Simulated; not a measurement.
# Quasiparticle gap of Zn3SbN3 (Cm)

Wanted: the gap of Zn3SbN3 (Cm) with a many-body correction, and the time that it takes.

Method: PBE, then G0W0 on it, plane waves, PAW.

### Step 1. Starting point

It takes space group Cm (No. 8, monoclinic). Conventional cell: a = 6.788 Å, b = 6.566 Å, c = 5.577 Å, α = 90.00°, β = 125.21°, γ = 90.00°. Zn has 3 N at 1.95 to 1.96 Å nearest. Nearest to Zn lie 3 N at 1.97 to 2.00 Å. Nearest to Sb lie 3 N at 2.04 to 2.06 Å. N has 3 Zn at 1.96 to 2.00 Å and 1 Sb at 2.06 Å nearest. N has 3 Zn at 1.95 to 1.97 Å and 1 Sb at 2.04 Å nearest. Farther neighbours and most contacts between anions are not listed.

The cell and positions are those that the Materials Project relaxed with its own functionals (PBE, PBE+U or r2SCAN), kept fixed. At the settings of the band run the largest force is still 0.32 eV/Å. Spin-orbit coupling is left out unless a step names it.

### Step 2. The PBE band structure

Levels along a band path and on the mesh show where this functional puts the band edges.

This step: DFT, PBE, plane waves, PAW; PAW set soft_1.

The input, input.yaml:

```yaml
crystal:
  lattice:
    - [3.3938895471, -3.283248115, 0.0]
    - [3.3938895471, 3.283248115, 0.0]
    - [-3.2155964401, 0.0, 4.5561292986]
  atoms:
    - { symbol: Zn, position: [0.64265811, 0.64265811, 0.11808447] }
    - { symbol: Zn, position: [0.75601403, 0.31486041, 0.51982585] }
    - { symbol: Zn, position: [0.31486041, 0.75601403, 0.51982585] }
    - { symbol: Sb, position: [0.06050886, 0.06050886, 0.00241463] }
    - { symbol: "N", position: [0.41103526, 0.94206134, 0.29988336] }
    - { symbol: "N", position: [0.94206134, 0.41103526, 0.29988336] }
    - { symbol: "N", position: [0.698722, 0.698722, 0.81219049] }
kpoints:
  mp_grid: { grid: [6, 6, 6] }
  band_path:
    path:
      - [[0.0, 0.0, 0.0], [0.0, 0.0, -0.5], [-0.35449978, 0.35449978, -0.5]]
      - [[0.35449978, 0.64550022, -0.5], [0.5, 0.5, -0.5], [0.0, 0.0, 0.0], [-0.5, 0.5, 0.0]]
      - [[0.0, 0.5, -0.5], [0.0, 0.0, 0.0], [0.0, 0.5, 0.0]]
    npoints: 10
hamiltonian:
  xc: pbe
  pseudopotentials: { kind: paw, paw: { folder: soft_1 } }
scf:
  occupations: { method: fermi_dirac, width: 0.02 }
  n_extra_bands: 6
output:
  eigenvalues: true
  forces: true
  stress: true
  write_density: true
  write_potential: true
  elf: true
  volumetric_format: npy
```

Run with:

```
$ dft run input.yaml --threads 2 --pin off --max-ram 92160MiB --backend cuda --events-out ev --progress --plain --runs-dir out --devices 1 --max-vram 13GiB
```

Numbers of over 12 decimals in the logs are rounded to 6 here.

What it wrote:

```text
scf.n_extra_bands = 6 over 33 filled bands (N_el = 66.0): the run solves 39 bands
GPUs: using 1 of 1 available (devices: 1).
Engine: dft, x86_64-unknown-linux-gnu
Pseudopotentials: kind: paw
Pseudopotential: Zn, paw, valence charge 12, recommended cutoff 420 eV (normal), soft_1/Zn.paw
Pseudopotential: Sb, paw, valence charge 15, recommended cutoff 420 eV (normal), soft_1/Sb.paw
Pseudopotential: N, paw, valence charge 5, recommended cutoff 420 eV (normal), soft_1/N.paw
Functional definition: PBE
  parameter kappa = 0.804
  parameter beta = 0.066725
  exchange = pbe_x(kappa = kappa, mu = beta*pi^2/3)
  correlation = pbe_c(beta = beta)
device memory: the entry about to start is reckoned to put 3.1 GiB on a device that reports 42.9 GiB free (of which the cap on the GPU budget leaves the run 13.0 GiB)
GPU FFT provider: cuFFT
GPU libraries: cuBLAS 13.8.2, cuFFT 12.4.0, cuSOLVER 12.3.4
Crystal: 7 atoms, lattice volume = 101.538 Å³
Basis set: ecut = 420 eV, 1987 PW (Γ), exchange–correlation on 64×64×80 points (8 copies of the dense FFT grid, shifted against one another)
Bands: 39, of which v1, the nominal top of the filled ones, is band 33 counted from 1 (32 counted from 0)
Symmetry: 2 space group operations
Space group: Cm (ITA 8), of the structure as read, at distance tolerance 4.7e-5 Å
k-points: 68 of 216 (time reversal used)
Non-local potential: Zn, projectors of the file, l = 0: 2, l = 1: 2, l = 2: 3, l = 3: 1
Non-local potential: Sb, projectors of the file, l = 0: 2, l = 1: 2, l = 2: 2, l = 3: 1
Non-local potential: N, projectors of the file, l = 0: 2, l = 1: 2, l = 2: 1
PAW form: soft (Blöchl's): semilocal exchange-correlation on the pseudo side does not see the compensation charge
PAW one-centre angular grid: Zn, 590 points (default); XC on 64 Gauss nodes
PAW one-centre angular grid: Sb, 590 points (default); XC on 64 Gauss nodes
PAW one-centre angular grid: N, 110 points (default); XC on 64 Gauss nodes
Initial density: superposition of atomic densities (chi_scale 0.1, normalization cell, long waves kept (reshape's long-wave potential 0.03 eV rms))
Initial wavefunctions: pseudopotential atomic-orbital guess
GPU buffer pool allocated for 40960 grid points (all kernels)
GPU transforms: local potential and band sums: pruned to the plane-wave sphere, on 32×32×40
Functional: x = pbe(κ = 0.804, μ = 0.219515), c = pbe(β = 0.066725)
SCF iter   1: F=—  HF=-17594.624428 eV  |F-HF|=—  |Δ(HF+E_count)|=         —  Δρ=7.69e-2  dr2=7.42e0  ethr=3.10e-3  ⟨swp⟩=7.0  Hψ=12060  notcnv=0
preconditioner: auto → Resta (q_TF=auto, 2.539 Å⁻¹)  ε∞=5.5  [insulator: Δε(μ)=2.083 eV  Ē_g=14.129 eV  σ=0.020 eV  W_gap=1.00  n_scr=30 (ndim 8)  ℏωp=29.9 eV  f_vac=0.006  D(μ)=0.00/eV (n_scr^D=0)  ε∞_Penn≈5.5]
SCF iter   2: F=—  HF=-17592.880944 eV  |F-HF|=—  |Δ(HF+E_count)|=    1.74e0  Δρ=2.90e-2  dr2=5.37e-1  ethr=3.10e-3  ⟨swp⟩=3.0  Hψ=5671  notcnv=0  defer=136
SCF iter   3: F=—  HF=-17592.782515 eV  |F-HF|=—  |Δ(HF+E_count)|=   9.84e-2  Δρ=1.59e-2  dr2=1.86e-1  ethr=8.13e-4  ⟨swp⟩=3.0  Hψ=4690  notcnv=0  defer=136
SCF iter   4: F=—  HF=-17592.775563 eV  |F-HF|=—  |Δ(HF+E_count)|=   6.95e-3  Δρ=7.98e-3  dr2=3.14e-2  ethr=2.81e-4  ⟨swp⟩=2.9  Hψ=4501  notcnv=0  defer=136
SCF iter   5: F=—  HF=-17592.767536 eV  |F-HF|=—  |Δ(HF+E_count)|=   8.03e-3  Δρ=1.63e-3  dr2=2.45e-3  ethr=4.76e-5  ⟨swp⟩=3.0  Hψ=5188  notcnv=0  defer=114
SCF iter   6: F=—  HF=-17592.768836 eV  |F-HF|=—  |Δ(HF+E_count)|=   1.30e-3  Δρ=3.27e-4  dr2=1.27e-4  ethr=3.71e-6  ⟨swp⟩=2.0  Hψ=4690  notcnv=0  defer=114
SCF iter   7: F=—  HF=-17592.768889 eV  |F-HF|=—  |Δ(HF+E_count)|=   5.36e-5  Δρ=1.48e-4  dr2=2.86e-5  ethr=1.93e-7  ⟨swp⟩=2.0  Hψ=4770  notcnv=0  defer=114
SCF iter   8: F=—  HF=-17592.769137 eV  |F-HF|=—  |Δ(HF+E_count)|=   2.48e-4  Δρ=5.36e-5  dr2=2.37e-6  ethr=4.34e-8  ⟨swp⟩=2.0  Hψ=4797  notcnv=0  defer=114
SCF iter   9: F=—  HF=-17592.769138 eV  |F-HF|=—  |Δ(HF+E_count)|=   8.26e-7  Δρ=3.86e-5  dr2=9.21e-7  ethr=3.59e-9  ⟨swp⟩=2.0  Hψ=4782  notcnv=0  defer=114
SCF iter  10: F=—  HF=-17592.769138 eV  |F-HF|=—  |Δ(HF+E_count)|=   3.77e-8  Δρ=1.71e-5  dr2=2.33e-7  ethr=1.40e-9  ⟨swp⟩=2.0  Hψ=4223  notcnv=0  defer=114
SCF iter  11: F=-17592.769138 eV  HF=-17592.769138 eV  |F-HF|=1.08e-8  |Δ(HF+E_count)|=   3.44e-8  Δρ=3.85e-6  dr2=2.30e-8  ethr=1.52e-10  ⟨swp⟩=17.2  Hψ=27193  notcnv=0
SCF 1 converged in 11 iterations: F = -17592.769138 eV  dr2 = 2.30e-8
  greatest PAW one-centre occupation: 0.996 electrons in one spin orbital (limit 2), on the Sb atom at site 3 (counted from 0), in its partial waves of l = 2
device memory: the entry about to start is reckoned to put 1.3 GiB on a device that reports 37.5 GiB free (of which the cap on the GPU budget leaves the run 13.0 GiB)
NSCF: frozen V_eff on 73 k-points
SCF converged after 11 iterations
Free energy (F): -17592.769138 eV
Harris-Foulkes:  -17592.769138 eV  (|F-HF|=1.08e-8)
Internal energy: -17592.769138 eV  (E = F + TS)
E sigma→0 (E₀):  -17592.769138 eV
Fermi energy:    9.239373 eV
--- Per-component energies (eV) ---
  E_band       = -45.615375
  E_kinetic    = 987.509849
  E_local      = -8043.357145  (includes V_loc(G=0)·N_el)
  E_nonlocal   = 2958.263246
  E_hartree    = 3098.804669
  E_xc         = -510.365879
  E_vxc        = -467.214199  (∫ρ·V_xc dr)
  E_paw        = -10621.597132  (= ΣΔE_a)
  E_vpaw       = -1678.427090  (= ΣTr[D̂ρ^β])
  E_aug_tail   = 0.002015  (compensation charges beyond the density's cutoff)
  E_ewald      = -5462.028759
  E_smearing   = -0.000000  (= −TS)
  E_closure    = 0.000000  (closes the sum)
  Σ components = -17592.769138   (vs F -17592.769138, Δ=0.00e0)
--- Forces (eV/Å), atoms counted from 1 ---
  atom   1  Zn    -0.07015483     0.00000000    -0.02173976
  atom   2  Zn    -0.00071996    -0.08685655     0.03846664
  atom   3  Zn    -0.00071996     0.08685655     0.03846664
  atom   4  Sb     0.26028314     0.00000000    -0.18769966
  atom   5  N     -0.03383366    -0.06218280     0.08182590
  atom   6  N     -0.03383366     0.06218280     0.08182590
  atom   7  N     -0.12097026     0.00000000    -0.03116226
  max |Σ_I F_I| component: 5.08e-5 eV/Å
--- Stress (GPa, compression-positive) ---
        3.643174       0.000000       0.009738
        0.000000       3.456785       0.000000
        0.009738       0.000000       3.456323
  P = ⅓ Tr σ = 3.5188 GPa (35.188 kbar)
--- Band table (eV; the first three rows and the last of 68) ---
  k-point 0: bands = [... 29 lower, 5.9502, 7.2888, 7.6404, 7.9770, 10.8624, 11.8000, 12.5907, 12.9970, ... 2 higher]
  k-point 1: bands = [... 29 lower, 6.2224, 7.3585, 7.6395, 8.1707, 10.2846, 12.1852, 12.2636, 12.9919, ... 2 higher]
  k-point 2: bands = [... 29 lower, 6.7059, 7.2932, 7.5506, 8.4261, 9.9590, 11.5733, 12.0199, 13.2719, ... 2 higher]
  k-point 67: bands = [... 29 lower, 7.2658, 7.4229, 7.9655, 8.4078, 11.7636, 12.5637, 13.1681, 13.3224, ... 2 higher]
```

It took 7.9 s on 1 × NVIDIA H100 80GB HBM3 (shared by 6 runs) with 2 threads of AMD EPYC 7R13 (Zen 3), shared host; peak memory 1 GiB.

Numbers from this step:

- pressure: 3.519 GPa
- filled bands: 33
- gap: 1.373 eV
- valence top at: k = (-0.250, 0.250, 0.000)
- conduction bottom at: k = (0.000, 0.000, -0.300)
- least direct gap: 1.513 eV

Over mesh and path the gap is 1.373 eV, from k = (-0.250, 0.250, 0.000) to k = (0.000, 0.000, -0.300). The least direct gap found is 1.513 eV, at k = (0.000, 0.000, -0.300). On the 6×6×6 mesh alone the same run gives 1.461 eV, so that mesh misses an edge of PBE: 1.461 − 1.373 = +0.088 eV.

Electronic bands along the path, in eV, zero at the top of the highest nominally filled band:

| point | band 30 | band 31 | band 32 | band 33 | band 34 | band 35 | band 36 | band 37 |
| --- | --- | --- | --- | --- | --- | --- | --- | --- |
| Γ | -2.61 | -1.27 | -0.92 | -0.58 | 2.30 | 3.24 | 4.03 | 4.44 |
| halfway | -2.10 | -1.21 | -0.95 | -0.21 | 1.43 | 3.36 | 3.66 | 4.55 |
| A | -1.56 | -1.37 | -1.17 | -0.27 | 1.82 | 2.66 | 2.92 | 4.90 |
| halfway | -1.79 | -1.15 | -1.08 | -0.29 | 2.31 | 2.67 | 3.87 | 5.01 |
| I2 | -1.62 | -1.04 | -0.72 | -0.34 | 2.97 | 3.49 | 4.24 | 5.00 |
| jump to I | -1.62 | -1.04 | -0.72 | -0.34 | 2.97 | 3.49 | 4.24 | 5.00 |
| halfway | -1.46 | -1.09 | -0.63 | -0.22 | 3.18 | 3.72 | 4.55 | 4.96 |
| M2 | -1.29 | -1.14 | -0.59 | -0.15 | 3.20 | 4.00 | 4.61 | 4.76 |
| halfway | -1.81 | -1.53 | -0.42 | -0.33 | 2.14 | 3.17 | 4.35 | 4.36 |
| Γ | -2.61 | -1.27 | -0.92 | -0.58 | 2.30 | 3.24 | 4.03 | 4.44 |
| halfway | -1.86 | -1.01 | -0.82 | 0.00 | 1.84 | 3.57 | 4.07 | 4.76 |
| Y | -1.52 | -0.91 | -0.88 | -0.68 | 2.92 | 3.22 | 4.24 | 4.84 |
| jump to L2 | -1.75 | -1.40 | -0.73 | -0.69 | 2.48 | 3.27 | 3.88 | 5.14 |
| halfway | -2.15 | -1.30 | -0.97 | -0.25 | 2.42 | 3.07 | 4.05 | 4.63 |
| Γ | -2.61 | -1.27 | -0.92 | -0.58 | 2.30 | 3.24 | 4.03 | 4.44 |
| halfway | -2.23 | -1.48 | -1.02 | -0.26 | 2.39 | 3.20 | 3.65 | 4.43 |
| V2 | -2.16 | -1.36 | -1.29 | -0.06 | 2.09 | 3.24 | 3.69 | 5.66 |

ELF in the ac plane of the conventional cell at fractional y = 0.000, with atoms of Zn and Sb and N within 0.2 Å of it. It is the smooth field of the valence electrons, not physical close to the nuclei.

Ten even steps from '_' (0.00) to '@' (0.77), each cell a mean:
```
::--++**==::______..::..::**##++..____
--::::::::________::....::++++==....::
::........______..::....::====------::
____..::........::....__..::::::::::..
____....::::::....______............__
____............__....________________
______________........________________
____________..::--::..________________
......____::==****==::____________....
++==::..--**@@@@@@**::__________..::==
%%**----##@@%%@@@@**::________::==##%%
**++==##@@++==%%@@++..______::++@@@@%%
----++@@%%==**@@**::....__..++@@@@##==
..::**@@@@@@@@++::::......--%%@@**--..
..--**@@@@##--......::....++%%##--____
```
Columns run along a (6.8 Å), rows up along c (5.6 Å), edges of the conventional cell, whose origin can differ from the input's. Atoms in or near the plane, at fractional coordinates: Zn at (0.36, 0.88), Sb at (0.94, 0.00), N at (0.30, 0.19).

Valence density in the ac plane of the conventional cell at fractional y = 0.000, with atoms of Zn and Sb and N within 0.2 Å of it. It is the smooth field of the valence electrons, not physical close to the nuclei.

Values in e/Å³, 8 rows by 16 columns, each cell a mean:
```
 2  0  0  0  2 15 19  3  0  0  0  0  1  3  9  7
 0  0  0  1  4 12  4  0  0  0  0  0  0  1  1  0
 0  0  0  0  0  0  0  0  0  0  0  0  0  0  0  0
 0  0  0  0  0  0  0  0  0  0  0  0  0  0  0  0
 0  0  0  0  0  0  0  0  0  0  0  0  0  0  0  0
 0  0  0  0  1  2  2  1  0  0  0  0  0  0  0  0
 2  1  1  2  3  3  1  0  0  0  0  0  0  0  0  1
 6  1  1  1  2  1  1  1  0  0  0  0  0  1  6 11
```
Columns run along a (6.8 Å), rows up along c (5.6 Å), edges of the conventional cell, whose origin can differ from the input's. Atoms in or near the plane, at fractional coordinates: Zn at (0.36, 0.88), Sb at (0.94, 0.00), N at (0.30, 0.19).

(Part 1 of 3 ends here.)

[Paths, hosts, dates, memory and timing lines, banners, echoed tables and standing remarks are left out of the program output.]

[Logs are printed without paths, hosts, clocks, repeated set-up lines and the standing remarks that a program may print on its own settings, such as how far it seeks lower states.]

[Runs of the session that timed out or met a known fault of the program may be left out.]

[Cells called generated may have been cut or substituted from an entry of the Crystallography Open Database or the Materials Project.]

[Hosts, paths, dates, database ids (printed as entryN), source tags and the programs' standing remarks are cut or masked in the printed files.]

[Where an RPA ε∞ is given, it is that of the G0W0 mesh and is not shown converged in it. Names of k-points follow the symmetry that the program found, which can be lower than the space group named. Band edges on a path are those of the sampled points; other points can move an edge, and change direct to indirect where valleys lie close.]

[Hybrid gaps are those of their k-mesh and are not shown converged in it.]
